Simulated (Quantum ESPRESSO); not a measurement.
# BaZrO3 (Pm-3m): modes at Γ and the response to a field, part 2 of 7

Which modes does BaZrO3 (Pm-3m) have at the zone centre?

Quantum ESPRESSO 7.5; DFT LDA, scalar-relativistic, plane waves, PseudoDojo norm-conserving pseudopotentials.

So far. Step 2 (A probe with smearing): A gap of 3.1 eV opens on this mesh, so the crystal is taken as an insulator; the start stands at -4.9 GPa. Step 4 (Self-consistent run for the response): The cell stands at -0.03 GPa, close enough for phonons. The relaxed cell has a = 4.150 Å (conventional setting).

### 5. Zone-centre response

At q = 0 one unit cell holds all displacements; symmetry groups them into irreducible representations that are solved one by one. The response to a field gives ε∞ and the Born charges, which polar modes need.

ph.in

```
phonons
&inputph
   prefix = 'x'
   outdir = './tmp'
   fildyn = 'g.dyn'
   tr2_ph = 1.0d-18
   epsil = .true.
/
0.000000000000 0.000000000000 0.000000000000
```

Run with:

```
$ OMP_NUM_THREADS=1 mpirun -n 4 ph.x -nk 4 -in ph.in > ph.out
```

Output:

```text
[banners, grids, parts of the stress and lines that vanish by symmetry left out]
[banner, memory and clock lines left out]
Program PHONON v.7.5

     ./tmp/x.save/

     IMPORTANT: XC functional enforced from input :
     Exchange-correlation= PW
                           (   1   4   0   0   0   0   0)
     Any further DFT definition will be discarded
     Please, verify this is what you really want

     G-vector sticks info

     Reading collected, re-writing distributed wavefunctions in ./tmp/

     Number and degeneracy of irreps per q-point
       N         xq(1)         xq(2)         xq(3)   N irreps
       1   0.000000000   0.000000000   0.000000000       5
        3   3   3   3   3

     Calculation of q =    0.0000000   0.0000000   0.0000000

     phonons

     bravais-lattice index     =            0
     lattice parameter (alat)  =       7.8417  a.u.
     unit-cell volume          =     482.2025 (a.u.)^3
     number of atoms/cell      =            5
     number of atomic types    =            3
     kinetic-energy cut-off    =      84.0000  Ry
     charge density cut-off    =     336.0000  Ry
     convergence threshold     =      1.0E-18
     beta                      =       0.7000
     number of iterations used =            4
     Exchange-correlation= PW
                           (   1   4   0   0   0   0   0)

     celldm(1)=    7.84169  celldm(2)=    0.00000  celldm(3)=    0.00000
     celldm(4)=    0.00000  celldm(5)=    0.00000  celldm(6)=    0.00000

     crystal axes: (cart. coord. in units of alat)
               a(1) = (  1.0000  0.0000  0.0000 )
               a(2) = (  0.0000  1.0000  0.0000 )
               a(3) = (  0.0000  0.0000  1.0000 )

     reciprocal axes: (cart. coord. in units 2 pi/alat)
               b(1) = (  1.0000  0.0000  0.0000 )
               b(2) = (  0.0000  1.0000  0.0000 )
               b(3) = (  0.0000  0.0000  1.0000 )

     Atoms inside the unit cell:

     Cartesian axes

     site n.  atom      mass           positions (alat units)
        1  Ba    137.3270   tau(    1) = (    0.00000    0.00000    0.00000  )
        2  Zr     91.2240   tau(    2) = (    0.50000    0.50000    0.50000  )
        3  O      15.9990   tau(    3) = (    0.00000    0.50000    0.50000  )
        4  O      15.9990   tau(    4) = (    0.50000    0.00000    0.50000  )
        5  O      15.9990   tau(    5) = (    0.50000    0.50000    0.00000  )

     Computing dynamical matrix for
                    q = (   0.0000000   0.0000000   0.0000000 )

     49 Sym.Ops. (with q -> -q+G )

     G cutoff =  523.3584  (  50181 G-vectors)     FFT grid: ( 45, 45, 45)
     number of k points=    35
                       cart. coord. in units 2pi/alat
        k(    1) = (   0.0000000   0.0000000   0.0000000), wk =   0.0039062
        k(    2) = (   0.0000000   0.0000000   0.1250000), wk =   0.0234375
        k(    3) = (   0.0000000   0.0000000   0.2500000), wk =   0.0234375
        [... further k-points left out ...]

     PseudoPot. # 1 for Ba read from file:
     ./pseudo/Ba.upf
     Pseudo is Norm-conserving + core correction, Zval = 10.0

     PseudoPot. # 2 for Zr read from file:
     ./pseudo/Zr.upf
     Pseudo is Norm-conserving + core correction, Zval = 12.0

     PseudoPot. # 3 for O  read from file:
     ./pseudo/O.upf
     Pseudo is Norm-conserving + core correction, Zval =  6.0

     Mode symmetry, O_h (m-3m)  point group:

     Electric field:
     Dielectric constant
     Born effective charges as d Force / d E

     Atomic displacements:
     There are    5 irreducible representations

     Representation     1      3 modes -  To be done

     Representation     2      3 modes -  To be done

     Representation     3      3 modes -  To be done

     Representation     4      3 modes -  To be done

     Representation     5      3 modes -  To be done

     Alpha used in Ewald sum =   2.8000

     Electric Fields Calculation

      iter #   1   av.it.:   7.8
      thresh= 1.000E-02 alpha_mix =  0.700 |ddv_scf|^2 =  3.356E-08

      [... iterations left out ...]
      iter #   9   av.it.:  14.6
      thresh= 1.871E-10 alpha_mix =  0.700 |ddv_scf|^2 =  1.445E-19

     End of electric fields calculation

          Dielectric constant in cartesian axis

          (       4.893791183       0.000000000       0.000000000 )
          (       0.000000000       4.893791183       0.000000000 )
          (       0.000000000       0.000000000       4.893791183 )

          Effective charges (d Force / dE) in cartesian axis without acoustic sum rule applied (asr)

           atom    1  Ba    Mean Z*:        2.73525
      Ex  (        2.73525        0.00000        0.00000 )
      Ey  (        0.00000        2.73525        0.00000 )
      Ez  (        0.00000        0.00000        2.73525 )
           atom    2  Zr    Mean Z*:        6.11052
      Ex  (        6.11052        0.00000        0.00000 )
      Ey  (        0.00000        6.11052        0.00000 )
      Ez  (        0.00000        0.00000        6.11052 )
           atom    3  O     Mean Z*:       -2.94885
      Ex  (       -4.79585        0.00000        0.00000 )
      Ey  (        0.00000       -2.02535        0.00000 )
      Ez  (        0.00000        0.00000       -2.02535 )
           atom    4  O     Mean Z*:       -2.94885
      Ex  (       -2.02535        0.00000        0.00000 )
      Ey  (        0.00000       -4.79585        0.00000 )
      Ez  (        0.00000        0.00000       -2.02535 )
           atom    5  O     Mean Z*:       -2.94885
      Ex  (       -2.02535        0.00000        0.00000 )
      Ey  (        0.00000       -2.02535        0.00000 )
      Ez  (        0.00000        0.00000       -4.79585 )

          Effective charges Sum: Mean:       -0.00078
             -0.00078        0.00000        0.00000
              0.00000       -0.00078        0.00000
              0.00000        0.00000       -0.00078

          Effective charges (d Force / dE) in cartesian axis with asr applied:
           atom    1  Ba    Mean Z*:        2.73540
      E*x (        2.73540        0.00000        0.00000 )
      E*y (        0.00000        2.73540        0.00000 )
      E*z (        0.00000        0.00000        2.73540 )
           atom    2  Zr    Mean Z*:        6.11067
      E*x (        6.11067        0.00000        0.00000 )
      E*y (        0.00000        6.11067        0.00000 )
      E*z (        0.00000        0.00000        6.11067 )
           atom    3  O     Mean Z*:       -2.94869
      E*x (       -4.79569        0.00000        0.00000 )
      E*y (        0.00000       -2.02519        0.00000 )
      E*z (        0.00000        0.00000       -2.02519 )
           atom    4  O     Mean Z*:       -2.94869
      E*x (       -2.02519        0.00000        0.00000 )
      E*y (        0.00000       -4.79569        0.00000 )
      E*z (        0.00000        0.00000       -2.02519 )
           atom    5  O     Mean Z*:       -2.94869
      E*x (       -2.02519        0.00000        0.00000 )
      E*y (        0.00000       -2.02519        0.00000 )
      E*z (        0.00000        0.00000       -4.79569 )

     Representation #   1 modes #   1   2   3

     Self-consistent Calculation

      iter #   1   av.it.:   7.6
      thresh= 1.000E-02 alpha_mix =  0.700 |ddv_scf|^2 =  5.703E-07

      [... iterations left out ...]
      iter #   9   av.it.:  14.5
      thresh= 1.056E-10 alpha_mix =  0.700 |ddv_scf|^2 =  1.052E-19

     End of self-consistent calculation

     Convergence has been achieved

     Representation #   2 modes #   4   5   6

     Self-consistent Calculation

      iter #   1   av.it.:   8.3
      thresh= 1.000E-02 alpha_mix =  0.700 |ddv_scf|^2 =  1.065E-06

      [... iterations left out ...]
      iter #   9   av.it.:  14.1
      thresh= 2.661E-10 alpha_mix =  0.700 |ddv_scf|^2 =  5.500E-20

     End of self-consistent calculation

     Convergence has been achieved

     Representation #   3 modes #   7   8   9

     Self-consistent Calculation

      iter #   1   av.it.:   6.6
      thresh= 1.000E-02 alpha_mix =  0.700 |ddv_scf|^2 =  2.855E-07

      [... iterations left out ...]
      iter #   9   av.it.:  14.2
      thresh= 1.347E-10 alpha_mix =  0.700 |ddv_scf|^2 =  2.749E-20

     End of self-consistent calculation

     Convergence has been achieved

     Representation #   4 modes #  10  11  12

     Self-consistent Calculation

      iter #   1   av.it.:   7.6
      thresh= 1.000E-02 alpha_mix =  0.700 |ddv_scf|^2 =  6.569E-07

      [... iterations left out ...]
      iter #   8   av.it.:  14.8
      thresh= 1.416E-09 alpha_mix =  0.700 |ddv_scf|^2 =  6.506E-19

     End of self-consistent calculation

     Convergence has been achieved

     Representation #   5 modes #  13  14  15

     Self-consistent Calculation

      iter #   1   av.it.:   7.3
      thresh= 1.000E-02 alpha_mix =  0.700 |ddv_scf|^2 =  2.264E-07

      [... iterations left out ...]
      iter #   7   av.it.:  15.1
      thresh= 2.006E-10 alpha_mix =  0.700 |ddv_scf|^2 =  8.221E-20

     End of self-consistent calculation

     Convergence has been achieved

     Number of q in the star =    1
     List of q in the star:
          1   0.000000000   0.000000000   0.000000000

          Dielectric constant in cartesian axis

          (       4.893791183       0.000000000       0.000000000 )
          (       0.000000000       4.893791183       0.000000000 )
          (       0.000000000       0.000000000       4.893791183 )

          Effective charges (d Force / dE) in cartesian axis without acoustic sum rule applied (asr)

           atom    1  Ba    Mean Z*:        2.73525
      Ex  (        2.73525        0.00000        0.00000 )
      Ey  (        0.00000        2.73525        0.00000 )
      Ez  (        0.00000        0.00000        2.73525 )
           atom    2  Zr    Mean Z*:        6.11052
      Ex  (        6.11052        0.00000        0.00000 )
      Ey  (        0.00000        6.11052        0.00000 )
      Ez  (        0.00000        0.00000        6.11052 )
           atom    3  O     Mean Z*:       -2.94885
      Ex  (       -4.79585        0.00000        0.00000 )
      Ey  (        0.00000       -2.02535        0.00000 )
      Ez  (        0.00000        0.00000       -2.02535 )
           atom    4  O     Mean Z*:       -2.94885
      Ex  (       -2.02535        0.00000        0.00000 )
      Ey  (        0.00000       -4.79585        0.00000 )
      Ez  (        0.00000        0.00000       -2.02535 )
           atom    5  O     Mean Z*:       -2.94885
      Ex  (       -2.02535        0.00000        0.00000 )
      Ey  (        0.00000       -2.02535        0.00000 )
      Ez  (        0.00000        0.00000       -4.79585 )

          Effective charges Sum: Mean:       -0.00078
             -0.00078        0.00000        0.00000
              0.00000       -0.00078        0.00000
              0.00000        0.00000       -0.00078

          Effective charges (d Force / dE) in cartesian axis with asr applied:
           atom    1  Ba    Mean Z*:        2.73540
      E*x (        2.73540        0.00000        0.00000 )
      E*y (        0.00000        2.73540        0.00000 )
      E*z (        0.00000        0.00000        2.73540 )
           atom    2  Zr    Mean Z*:        6.11067
      E*x (        6.11067        0.00000        0.00000 )
      E*y (        0.00000        6.11067        0.00000 )
      E*z (        0.00000        0.00000        6.11067 )
           atom    3  O     Mean Z*:       -2.94869
      E*x (       -4.79569        0.00000        0.00000 )
      E*y (        0.00000       -2.02519        0.00000 )
      E*z (        0.00000        0.00000       -2.02519 )
           atom    4  O     Mean Z*:       -2.94869
      E*x (       -2.02519        0.00000        0.00000 )
      E*y (        0.00000       -4.79569        0.00000 )
      E*z (        0.00000        0.00000       -2.02519 )
           atom    5  O     Mean Z*:       -2.94869
      E*x (       -2.02519        0.00000        0.00000 )
      E*y (        0.00000       -2.02519        0.00000 )
      E*z (        0.00000        0.00000       -4.79569 )

     Diagonalizing the dynamical matrix

     q = (    0.000000000   0.000000000   0.000000000 )

 **************************************************************************
     freq (    1) =       0.041761 [THz] =       1.392983 [cm-1]
     freq (    2) =       0.041761 [THz] =       1.392983 [cm-1]
     freq (    3) =       0.041761 [THz] =       1.392983 [cm-1]
     freq (    4) =       2.927914 [THz] =      97.664686 [cm-1]
     freq (    5) =       2.927914 [THz] =      97.664686 [cm-1]
     freq (    6) =       2.927914 [THz] =      97.664686 [cm-1]
     freq (    7) =       5.188634 [THz] =     173.074184 [cm-1]
     freq (    8) =       5.188634 [THz] =     173.074184 [cm-1]
     freq (    9) =       5.188634 [THz] =     173.074184 [cm-1]
     freq (   10) =       5.839063 [THz] =     194.770169 [cm-1]
     freq (   11) =       5.839063 [THz] =     194.770169 [cm-1]
     freq (   12) =       5.839063 [THz] =     194.770169 [cm-1]
     freq (   13) =      15.725656 [THz] =     524.551425 [cm-1]
     freq (   14) =      15.725656 [THz] =     524.551425 [cm-1]
     freq (   15) =      15.725656 [THz] =     524.551425 [cm-1]
 **************************************************************************

     Mode symmetry, O_h (m-3m)  point group:

     freq (   1-   3) =          1.4  [cm-1]   --> T_1u G_15  G_4- I
     freq (   4-   6) =         97.7  [cm-1]   --> T_1u G_15  G_4- I
     freq (   7-   9) =        173.1  [cm-1]   --> T_2u G_25  G_5-
     freq (  10-  12) =        194.8  [cm-1]   --> T_1u G_15  G_4- I
     freq (  13-  15) =        524.6  [cm-1]   --> T_1u G_15  G_4- I
```

Wall time 21 min (4 MPI ranks of Intel Xeon Platinum 8259CL at 2.50GHz (Skylake/Cascade Lake), shared host).

This step gave:

```yaml
miss_of_the_charge_sum_rule: 7.80e-4 e
largest_acoustic_frequency_at_the_zone_centre_before_the_sum_rule: 1.39 cm⁻¹
highest_optical_zone_centre_mode_no_lo_to_term: 524.5 cm⁻¹
lowest_optical_zone_centre_mode: 97.66 cm⁻¹
mean_high_frequency_dielectric_constant: 4.894
largest_born_charge_in_size_third_of_the_trace: 6.111 e
```

Born charge (rows field, columns displacement), before the sum rule (e), principal values of the symmetric part by kind of site:

| atom | atoms with these values | low | middle | high | mean |
| --- | --- | --- | --- | --- | --- |
| Ba1 | 1 | 2.74 | 2.74 | 2.74 | 2.74 |
| Zr2 | 1 | 6.11 | 6.11 | 6.11 | 6.11 |
| O3 | 3 | -4.80 | -2.03 | -2.03 | -2.95 |

In full for Zr2:

```
6.11 0.00 0.00
0.00 6.11 0.00
0.00 0.00 6.11
```

High-frequency dielectric tensor:

```
4.89 0.00 0.00
0.00 4.89 0.00
0.00 0.00 4.89
```

The acoustic modes at Γ come out as far as 1.4 cm⁻¹ from zero, where they should vanish, a small numerical error; the Born charges miss their sum rule by 7.8e-4 e, which is good.

### 6. Modes with the sum rule

A rigid shift of the crystal must cost nothing, but grids and finite bases break this; the acoustic sum rule is imposed before the matrix is diagonalised again. With Born charges the intensities follow, and the static dielectric tensor.

dynmat.in

```
&input
   fildyn = 'g.dyn'
   asr = 'simple'
   fileig = 'dynmat.eig'
   lperm = .true.
/
```

Run with:

```
$ dynmat.x -in dynmat.in > dynmat.out
```

Output:

```text
[banner, memory and clock lines left out]
Program DYNMAT v.7.5

     Reading Dynamical Matrix from file g.dyn
     ...Force constants read
     ...epsilon and Z* read
     A direction for q was not specified:TO-LO splitting will be absent

     Polarizability (A^3 units)
     multiply by 0.435174 for Clausius-Mossotti correction
        22.140921    0.000000    0.000000
         0.000000   22.140921    0.000000
         0.000000    0.000000   22.140921

     IR activities are in (D/A)^2/amu units

# mode   [cm-1]    [THz]      IR
    1     -0.00   -0.0000    0.0000
    2      0.00    0.0000    0.0000
    3      0.00    0.0000    0.0000
    4     97.65    2.9276   12.7573
    5     97.65    2.9276   12.7573
    6     97.65    2.9276   12.7573
    7    173.06    5.1883    0.0000
    8    173.06    5.1883    0.0000
    9    173.06    5.1883    0.0000
   10    194.76    5.8388   20.8295
   11    194.76    5.8388   20.8295
   12    194.76    5.8388   20.8295
   13    524.55   15.7257   22.1074
   14    524.55   15.7257   22.1074
   15    524.55   15.7257   22.1074

Electronic dielectric permittivity tensor (relative, adimensional)
         4.893791    0.000000    0.000000
         0.000000    4.893791    0.000000
         0.000000    0.000000    4.893791

 ... with zone-center polar mode contributions
        63.613114    0.000000   -0.000000
         0.000000   63.613114    0.000000
        -0.000000    0.000000   63.613114

[end of the log left out, with the tail of the file of modes that dynmat.x writes under the same name]
```

The job ended after 0.6 s (1 thread).

Read from the output:

```yaml
lowest_optical_zone_centre_mode: 97.65 cm⁻¹
mean_static_dielectric_constant: 63.61
```

Unit eigenvectors of the mass-weighted matrix after the sum rule; no LO-TO term. Modes at Γ, with each element's share of the kinetic energy:

| mode | frequency (cm⁻¹) | symmetry | Ba % | Zr % | O % |
| --- | --- | --- | --- | --- | --- |
| 1 | 0.0 | acoustic | 50 | 33 | 17 |
| 2 | 0.0 | acoustic | 50 | 33 | 17 |
| 3 | 0.0 | acoustic | 50 | 33 | 17 |
| 4 | 97.6 | T1u | 42 | 9 | 49 |
| 5 | 97.6 | T1u | 42 | 9 | 49 |
| 6 | 97.6 | T1u | 42 | 9 | 49 |
| 7 | 173.1 | T2u | 0 | 0 | 100 |
| 8 | 173.1 | T2u | 0 | 0 | 100 |
| 9 | 173.1 | T2u | 0 | 0 | 100 |
| 10 | 194.8 | T1u | 8 | 56 | 36 |
| 11 | 194.8 | T1u | 8 | 56 | 36 |
| 12 | 194.8 | T1u | 8 | 56 | 36 |
| 13 | 524.6 | T1u | 0 | 2 | 97 |
| 14 | 524.6 | T1u | 0 | 2 | 97 |
| 15 | 524.6 | T1u | 0 | 2 | 97 |

Displacements in mode 4 (97.6 cm⁻¹), the largest set to 1:
```
Ba1 -0.01  0.10  0.48
Zr2  0.01 -0.06 -0.27
O3   0.01 -0.20 -1.00
O4   0.02 -0.12 -1.00
O5   0.02 -0.20 -0.58
```

Displacements in mode 13 (524.6 cm⁻¹), the largest set to 1:
```
Ba1  0.00  0.00 -0.01
Zr2  0.00  0.00 -0.07
O3   0.00  0.00 -0.26
O4   0.00  0.00 -0.26
O5   0.00  0.00  1.00
```

Degenerate modes summed, no LO-TO term. Infrared lines, with heights relative to the strongest:

| position (cm⁻¹) | lines merged | label | IR intensity, relative |
| --- | --- | --- | --- |
| 98 | 3 | T1u | 58 |
| 173 | 3 | T2u | 0.0 |
| 195 | 3 | T1u | 94 |
| 525 | 3 | T1u | 100 |

Static dielectric tensor (ions relaxed, fixed cell):

```
63.61  0.00  0.00
 0.00 63.61  0.00
 0.00  0.00 63.61
```

The rule moves no optical mode by more than 0.1 cm⁻¹.

### 7. Modes along a direction of q (1 0 0)

A longitudinal polar mode sets up a macroscopic field that stiffens it; the term hangs on the direction from which q goes to zero.

dynmat.in

```
&input
   fildyn = 'g.dyn'
   asr = 'simple'
   fileig = 'dynmat.eig'
   q(1) = 1.0
   q(2) = 0.0
   q(3) = 0.0
/
```

Run with:

```
$ dynmat.x -in dynmat.in > dynmat.out
```

Output:

```text
[banner, memory and clock lines left out]
Program DYNMAT v.7.5

     Reading Dynamical Matrix from file g.dyn
     ...Force constants read
     ...epsilon and Z* read

     Polarizability (A^3 units)
     multiply by 0.435174 for Clausius-Mossotti correction
        22.140921    0.000000    0.000000
         0.000000   22.140921    0.000000
         0.000000    0.000000   22.140921

     IR activities are in (D/A)^2/amu units

# mode   [cm-1]    [THz]      IR
    1      0.00    0.0000    0.0000
    2      0.00    0.0000    0.0000
    3      0.00    0.0000    0.0000
    4     97.65    2.9276   12.7573
    5     97.65    2.9276   12.7573
    6    137.80    4.1310    0.1336
    7    173.06    5.1883    0.0000
    8    173.06    5.1883    0.0000
    9    173.06    5.1883    0.0000
   10    194.76    5.8388   20.8295
   11    194.76    5.8388   20.8295
   12    365.65   10.9619    6.3951
   13    524.55   15.7257   22.1074
   14    524.55   15.7257   22.1074
   15    713.88   21.4016   49.1655

[end of the log left out, with the tail of the file of modes that dynmat.x writes under the same name]
```

Wall time 0.59 s (1 thread).

Read from the output:

* highest mode moved by the LO-TO term: 713.9 cm⁻¹

Zone-centre frequencies as printed; negative means imaginary. Modes:

| mode | frequency (cm⁻¹) |
| --- | --- |
| 1 | 0 |
| 2 | 0 |
| 3 | 0 |
| 4 | 97.65 |
| 5 | 97.65 |
| 6 | 137.8 |
| 7 | 173.1 |
| 8 | 173.1 |
| 9 | 173.1 |
| 10 | 194.8 |
| 11 | 194.8 |
| 12 | 365.6 |
| 13 | 524.5 |
| 14 | 524.5 |
| 15 | 713.9 |

The field moves 3 modes; the highest of them now lies at 714 cm⁻¹, where the highest that moved away lay at 524.

[end of part 2 of 7]

[Host names and launcher messages were left out of these logs when they were recorded.]

[Logs are printed without paths, hosts, clocks, repeated set-up lines and the standing remarks that a program may print on its own settings, such as how far it seeks lower states.]

[Hosts, paths, dates, database ids (printed as entryN), source tags and the programs' standing remarks are cut or masked in the printed files.]
